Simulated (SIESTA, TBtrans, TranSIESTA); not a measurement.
# Transport through 4 layers of NaF(001) between Li(100) leads (relaxed at zero bias, lead layers held), part 2 of 3

Aim: the current through 4 layers of NaF(001) between Li(100) leads (relaxed at zero bias, lead layers held) as the bias grows, with the potential solved under bias. The current runs along the third cell vector; the first and last atoms are layers of the leads.

SIESTA 5.4.2, TranSIESTA 5.4.2 and TBtrans 5.4.2; PBE, numerical atomic orbitals (DZP), PseudoDojo norm-conserving files converted to PSML; Green functions with half-infinite leads (the session's first sound run).

So far. Step 2 (Relaxing the channel): The path lists 8 of the run's 9 geometries; the energy of the last one is missing from the table. From the first geometry to the last the energy changes by -0.0315 eV. Step 3 (The electrode): SIESTA lists orbital radii in bohr. The longest on the lead's atoms, 8.99 bohr, is 4.76 Å, so two such orbitals overlap up to 9.51 Å; the nearest atoms of layers two apart are 8.94 Å apart. The projectors of the pseudopotentials let the Hamiltonian reach a little farther than the overlap.

### 4. Self-consistent junction, 0 V

This step: PBE, numerical atomic orbitals (DZP), PseudoDojo norm-conserving files converted to PSML; open system by non-equilibrium Green functions (TranSIESTA 5.4.2).

System of this step: 4 layers of NaF(001) between Li(100) leads as built, then relaxed. The cell holds 20 atoms: 12 Li, 4 F and 4 Na. Cell: a = 3.440 Å, b = 3.440 Å, c = 29.670 Å, α = 90.0°, β = 90.0°, γ = 90.0°. Regions: left electrode layer, 4 atoms (4 Li); scattering region, 12 atoms (4 Li, 4 F and 4 Na); right electrode layer, 4 atoms (4 Li). The structure's axis is c.

Now the junction itself. A periodic cycle gives a start, then the density is found from Green functions with open boundaries, summed on a complex contour that starts below the deepest valence shell.

File DEV.fdf:

```
SystemLabel DEV
NumberOfAtoms 20
NumberOfSpecies 3
%block ChemicalSpeciesLabel
  1 3 Li
  2 9 F
  3 11 Na
%endblock ChemicalSpeciesLabel
LatticeConstant 1.0 Ang
%block LatticeVectors
  3.440000 0.000000 0.000000
  0.000000 3.440000 0.000000
  0.000000 0.000000 29.670000
%endblock LatticeVectors
AtomicCoordinatesFormat Ang
%block AtomicCoordinatesAndAtomicSpecies
  0.000000 0.000000 0.860000 1
  1.720000 1.720000 2.580000 1
  0.000000 0.000000 4.300000 1
  1.720000 1.720000 6.020000 1
  -0.000000 -0.000000 7.725418 1
  1.720000 1.720000 9.520299 1
  1.720000 1.720000 11.427786 2
  0.000000 0.000000 11.441796 3
  -0.000000 0.000000 13.707050 2
  1.720000 1.720000 13.716717 3
  1.720000 1.720000 15.962951 2
  0.000000 0.000000 15.953284 3
  -0.000000 0.000000 18.242216 2
  1.720000 1.720000 18.228204 3
  0.000000 0.000000 20.149702 1
  1.720000 1.720000 21.944581 1
  0.000000 0.000000 23.650000 1
  1.720000 1.720000 25.370000 1
  0.000000 0.000000 27.090000 1
  1.720000 1.720000 28.810000 1
%endblock AtomicCoordinatesAndAtomicSpecies
XC.Functional GGA
XC.Authors PBE
PAO.BasisSize DZP
PAO.EnergyShift 0.01 Ry
PAO.SplitNorm 0.15
Mesh.Cutoff 300 Ry
ElectronicTemperature 300 K
Spin non-polarized
MaxSCFIterations 200
SCF.MustConverge true
SCF.DM.Tolerance 0.002
SCF.H.Tolerance 0.03 eV
TS.SCF.DM.Tolerance 0.0001
TS.SCF.H.Tolerance 2.205e-04 Ry
SCF.Mixer.Method Pulay
SCF.Mixer.Weight 0.05
SCF.Mixer.History 10
WriteMullikenPop 1
PAO.Polarization.NonPerturbative true
%block kgrid.MonkhorstPack
  8 0 0 0.0
  0 8 0 0.0
  0 0 2 0.0
%endblock kgrid.MonkhorstPack
%block TS.Elecs
  Left
  Right
%endblock TS.Elecs
%block TS.Elec.Left
  HS ELEC.TSHS
  DM-init bulk
  chemical-potential Left
  semi-inf-direction -A3
  electrode-position 1
  bulk true
  Eta 0.0001 eV
  Out-of-core true
  tbt.Out-of-core false
%endblock TS.Elec.Left
%block TS.Elec.Right
  HS ELEC.TSHS
  DM-init bulk
  chemical-potential Right
  semi-inf-direction +A3
  electrode-position end -1
  bulk true
  Eta 0.0001 eV
  Out-of-core true
  tbt.Out-of-core false
%endblock TS.Elec.Right
%block TS.ChemPots
  Left
  Right
%endblock TS.ChemPots
%block TS.ChemPot.Left
  mu V/2
  contour.eq
    begin
      C-Left
      T-Left
    end
%endblock TS.ChemPot.Left
%block TS.Contour.C-Left
  part circle
  from -80.0 eV + V/2 to -10 kT + V/2
  points 40
  method g-legendre
%endblock TS.Contour.C-Left
%block TS.Contour.T-Left
  part tail
  from prev to inf
  points 10
  method g-fermi
%endblock TS.Contour.T-Left
%block TS.ChemPot.Right
  mu -V/2
  contour.eq
    begin
      C-Right
      T-Right
    end
%endblock TS.ChemPot.Right
%block TS.Contour.C-Right
  part circle
  from -80.0 eV - V/2 to -10 kT - V/2
  points 40
  method g-legendre
%endblock TS.Contour.C-Right
%block TS.Contour.T-Right
  part tail
  from prev to inf
  points 10
  method g-fermi
%endblock TS.Contour.T-Right
TS.Elecs.Neglect.Principal true
TS.Contours.Eq.Pole 2.5 eV
%block TS.Contours.nEq
  neq
%endblock TS.Contours.nEq
%block TS.Contour.nEq.neq
  part line
  from -|V|/2 - 5 kT to |V|/2 + 5 kT
  delta 0.02 eV
  method mid-rule
%endblock TS.Contour.nEq.neq
Diag.ParallelOverK true
SaveElectrostaticPotential true
DM.UseSaveDM true
SolutionMethod transiesta
TS.Voltage 0 eV
TS.SCF.dQ.Converge false
TS.Contours.nEq.Eta 0.005 eV
```

On the command line:

```bash
$ OMP_NUM_THREADS=1 mpirun -n 4 siesta DEV.fdf > main.scf0.out
```

What it wrote:

```text
[set-up: chosen lines alone; mixer, timer, moment and ruler lines and repeats of a warning are left out throughout]
                           *  WELCOME TO SIESTA  *
reinit: Reading from file DEV.fdf
reinit: System Label: DEV
Semicore shell(s) with  2 electrons included in the valence for Li
Semicore shell(s) with  8 electrons included in the valence for Na
# WARNING: This information might be incomplete!
siesta: System type = bulk
initatomlists: Number of atoms, orbitals, and projectors:     20   160   180
redata: Spin configuration                          = none
redata: Mesh Cutoff                                 =   300.0000 Ry
redata: Max. number of SCF Iter                     =      200
Total number of electrons:   100.000000
siesta: k-grid: Number of k-points = 77
Electrode: Left has very few k-points in the semi-infinite direction, at least 20 is recommended.
ts: Voltage                                         =    0.0000 Volts
ts: Electronic temperature                          =  300.000000 K
ts: Solution method                                 =    BTD
ts:           >> Electrodes <<
ts: >> Left
ts:   Semi-infinite direction for electrode         = negative wrt. E3
ts:   Chemical shift                                =    0.000000 eV
ts:   Electronic temperature                        =  300.000000 K
ts:   Bulk H, S in electrode region                 =    T
ts: >> Right
ts:   Semi-infinite direction for electrode         = positive wrt. E3
ts:   Chemical shift                                =    0.000000 eV
ts:   Electronic temperature                        =  300.000000 K
ts:   Bulk H, S in electrode region                 =    T
ts:            >> Residual contour <<
ts:    Number of poles                              =   16
ts:          >> Equilibrium contour <<
 Left principal cell is extending out with 64 elements:
    Atom 4 connects with atom 1
    Orbital 23 connects with orbital 5
    Hamiltonian value: |H(23,2357)|@R=2 =  0.223E-02 eV
    Overlap          :  S(23,2357)|@R=2 = -0.655E-05
 Right principal cell is extending out with 64 elements:
    Atom 1 connects with atom 4
    Orbital 5 connects with orbital 23
    Hamiltonian value: |H(5,3551)|@R=-2 =  0.223E-02 eV
    Overlap          :  S(5,3551)|@R=-2 = -0.655E-05
Attempting to read DM, EDM from TSDE file... Failed...
Attempting to read DM from file... Failed...
transiesta: Initialization run using siesta
InitMesh: MESH = 36 x 36 x 320 = 414720
InitMesh: Mesh cutoff (required, used) =   300.000   302.684 Ry
[...]
iscf     Eharris(eV)        E_KS(eV)     FreeEng(eV)     dDmax    Ef(eV) dHmax(eV)
   scf:    1    -9976.378263   -10009.004410   -10009.010242  0.715055 -5.877491 36.362983
   scf:    2    -9991.959372   -10010.537200   -10010.548817  0.062478 -6.458831 26.617892
   scf:    3   -10015.137336   -10015.678576   -10015.684459  0.032837 -6.036359  9.943582
   scf:    4   -10017.024381   -10016.614963   -10016.621565  0.050650 -5.985757  3.523696
   scf:    5   -10011.672532   -10015.323594   -10015.328123  0.050078 -6.031145 18.315865
   scf:    6   -10014.057017   -10016.772052   -10016.780926  0.060233 -6.158126  8.827356
   scf:    7   -10015.698563   -10016.283839   -10016.293474  0.004878 -6.134976 12.160545
   scf:    8   -10016.776321   -10016.540056   -10016.549366  0.003251 -6.120694 10.446981
   scf:    9   -10014.219932   -10016.695912   -10016.701667  0.031219 -6.008067  9.853271
   scf:   10   -10017.466371   -10017.226335   -10017.233347  0.018769 -6.085802  2.968623
   scf:   11   -10017.274605   -10017.307884   -10017.315657  0.008876 -6.100642  1.020937
   scf:   12   -10017.315379   -10017.313052   -10017.320687  0.001584 -6.096750  0.360439
   scf:   13   -10017.292438   -10017.308082   -10017.315457  0.001649 -6.084201  1.030849
   scf:   14   -10017.312189   -10017.310258   -10017.317690  0.000286 -6.085466  0.819951
   scf:   15   -10017.313931   -10017.313943   -10017.321564  0.000939 -6.089724  0.011685
SCF Convergence by DM+H criterion
max |DM_out - DM_in|         :     0.0009388546
max |H_out - H_in|      (eV) :     0.0116846357
SCF cycle converged after 15 iterations
[...]
*  WELCOME TO TRANSIESTA  *
[...]
transiesta: Initializing bulk DM in electrodes.
[...]
transiesta: Charge distribution, target =    100.00000
Total charge                  [Q]  :    100.00038
Device                        [D]  :     75.46192
Left                          [E1] :    11.30673
Left                 / device [C1] :     0.61586
Right                         [E2] :    11.30673
Right                / device [C2] :     0.61586
Other                         [O]  :      0.69327
Excess charge                [dQ]  :  3.78949E-04
ts-q:         D        E1        C1        E2        C2         dQ
ts-q:    75.566    11.307     0.633    11.307     0.630  0.136E+00
[...]
iscf     Eharris(eV)        E_KS(eV)     FreeEng(eV)     dDmax    Ef(eV) dHmax(eV)
ts-scf:    1   -10141.077070   -10139.689136   -10139.689136  0.082263 -6.089724  2.542061
ts-q:    75.706    11.307     0.625    11.307     0.649  0.287E+00
ts-scf:    2   -10140.497791   -10140.266416   -10140.266416  0.044228 -6.089724  4.388790
ts-q:    75.448    11.307     0.610    11.307    -0.011 -0.647E+00
ts-scf:    3   -10094.947657   -10123.193576   -10123.193576  0.473767 -6.089724 22.813310
ts-q:    75.388    11.307     0.413    11.307     0.572 -0.319E+00
ts-scf:    4   -10132.693272   -10133.540353   -10133.540353  0.397460 -6.089724  8.158908
[... further lines left out ...]
ts-q:    75.472    11.307     0.613    11.307     0.614  0.593E-02
ts-scf:    8   -10138.403964   -10138.002780   -10138.002780  0.017442 -6.089724  0.155045
ts-q:    75.460    11.307     0.604    11.307     0.615 -0.134E-01
ts-scf:    9   -10137.440934   -10137.733657   -10137.733657  0.006737 -6.089724  0.714328
ts-q:    75.468    11.307     0.609    11.307     0.614 -0.206E-02
ts-scf:   10   -10137.998544   -10137.862182   -10137.862182  0.004429 -6.089724  0.314602
ts-q:    75.496    11.307     0.622    11.307     0.619  0.438E-01
ts-scf:   11   -10138.821900   -10138.329890   -10138.329890  0.014968 -6.089724  0.589725
ts-q:    75.472    11.307     0.617    11.307     0.610  0.675E-02
ts-scf:   12   -10137.637207   -10138.001328   -10138.001328  0.010455 -6.089724  0.522168
ts-q:    75.459    11.307     0.612    11.307     0.608 -0.147E-01
ts-scf:   13   -10137.575317   -10137.798801   -10137.798801  0.006508 -6.089724  0.350065
ts-q:    75.468    11.307     0.614    11.307     0.612  0.632E-03
ts-scf:   14   -10138.104583   -10137.945638   -10137.945638  0.004463 -6.089724  0.147986
ts-q:    75.468    11.307     0.612    11.307     0.613 -0.305E-03
ts-scf:   15   -10137.922486   -10137.934681   -10137.934681  0.001549 -6.089724  0.024654
ts-q:    75.469    11.307     0.613    11.307     0.613  0.990E-03
ts-scf:   16   -10137.947945   -10137.940770   -10137.940770  0.000479 -6.089724  0.021336
ts-q:    75.467    11.307     0.612    11.307     0.612 -0.179E-02
ts-scf:   17   -10137.881967   -10137.912568   -10137.912568  0.000660 -6.089724  0.007917
ts-q:    75.467    11.307     0.612    11.307     0.612 -0.122E-02
ts-scf:   18   -10137.924218   -10137.918149   -10137.918149  0.000147 -6.089724  0.001052
ts-q:    75.468    11.307     0.612    11.307     0.612 -0.958E-03
ts-scf:   19   -10137.924267   -10137.921096   -10137.921096  0.000080 -6.089724  0.002935
SCF Convergence by DM+H criterion
max |DM_out - DM_in|         :     0.0000802496
max |H_out - H_in|      (eV) :     0.0029351929
     Q(TS) - Q(dev)          :    -0.0009583590
SCF cycle converged after 19 iterations
[...]
siesta: E_KS(eV) =           -10016.9635
[...]
Max    0.060071    constrained
[...]
Max    0.060071    constrained
[...]
transiesta: Charge distribution, target =    100.00000
Total charge                  [Q]  :     99.99904
Device                        [D]  :     75.46764
Left                          [E1] :    11.30673
Left                 / device [C1] :     0.61232
Right                         [E2] :    11.30673
Right                / device [C2] :     0.61235
Other                         [O]  :      0.69327
Excess charge                [dQ]  : -9.58359E-04
[...]
siesta: Final energy (eV):
siesta:  Band Struct. =   -3136.267498
siesta:       Kinetic =    6508.318622
siesta:       Hartree =   24825.495164
siesta:         Edftu =       0.000000
siesta:       Eso     =       0.000000
siesta:    Ext. field =       0.000000
siesta:         Exch. =   -1799.990633
siesta:         Corr. =    -103.782900
siesta:     Bulk bias =       0.000000
siesta:   Exch.-corr. =   -1903.773533
siesta:  Ion-electron =  -56939.088323
siesta:       Ion-ion =   17492.084569
siesta:       Ekinion =       0.000000
siesta: D3 dispersion =       0.000000
siesta:         Total =  -10016.963501
ts:         E-dN  =       0.000000
ts:     Band Stru =   -2236.829710
ts:       Kinetic =    5372.863792
ts:      Ion-elec =  -55924.591089
ts:         Total =  -10137.921096
siesta:         Fermi =      -6.089724
siesta: Atomic forces (eV/Ang):
siesta:      1   -0.000000    0.000000   -0.006545
siesta:      2   -0.000000    0.000000    0.028224
siesta:      3    0.000000   -0.000000   -0.021995
siesta:      4   -0.000000    0.000000   -0.057732
siesta:      5    0.000000   -0.000000    0.025560
siesta:      6    0.000000    0.000000    0.059731
siesta:      7    0.000000   -0.000000   -0.025992
siesta:      8   -0.000000   -0.000000   -0.035444
siesta:      9    0.000000   -0.000000   -0.018344
siesta:     10   -0.000000    0.000000    0.015230
siesta:     11    0.000000   -0.000000    0.017999
siesta:     12   -0.000000    0.000000   -0.014649
siesta:     13    0.000000   -0.000000    0.025655
siesta:     14   -0.000000   -0.000000    0.035233
siesta:     15    0.000000    0.000000   -0.060071
siesta:     16    0.000000   -0.000000   -0.025732
siesta:     17   -0.000000    0.000000    0.057672
siesta:     18    0.000000   -0.000000    0.022164
siesta:     19   -0.000000    0.000000   -0.027866
siesta:     20   -0.000000    0.000000    0.006891
siesta: ----------------------------------------
siesta:    Tot    0.000000   -0.000000   -0.000011
[...]
WARNING: BASIS_ENTHALPY and BASIS_HARRIS_ENTHALPY files are deprecated. They will be removed in future releases.
[...]
Mulliken Atomic Populations:
Atom #   charge [q] valence [e]  Species
     1     0.000120    2.999880  Li
     2    -0.003047    3.003047  Li
     3     0.010476    2.989524  Li
     4     0.032925    2.967075  Li
     5    -0.031127    3.031127  Li
     6     0.070201    2.929799  Li
     7    -0.405352    7.405352  F
     8     0.408750    8.591250  Na
     9    -0.437049    7.437049  F
    10     0.354611    8.645389  Na
    11    -0.437050    7.437050  F
    12     0.354609    8.645391  Na
    13    -0.405351    7.405351  F
    14     0.408756    8.591244  Na
    15     0.070202    2.929798  Li
    16    -0.031178    3.031178  Li
    17     0.032919    2.967081  Li
    18     0.010470    2.989530  Li
    19    -0.003046    3.003046  Li
    20     0.000120    2.999880  Li
--------------------
 Total     0.000958
[...]
Job completed
Job completed
```

The job ended after 70 s (4 MPI ranks of Arm Neoverse V1, shared host; peak memory 0.94 GiB).

Numbers from this step:

- orbitals: 160
- excess charge of the open region: -9.58e-4 e

The open region is not held to a fixed charge; it ends 9.6e-4 electron under neutrality, which is small.

(Part 2 of 3 ends here.)

[Logs are printed without paths, hosts, clocks, repeated set-up lines and the standing remarks that a program may print on its own settings, such as how far it seeks lower states.]

[Hosts, paths, dates, database ids (printed as entryN), source tags and the programs' standing remarks are cut or masked in the printed files.]

[The hand estimate by Mott's formula is printed only where it lies within 25 % of the full integral.]
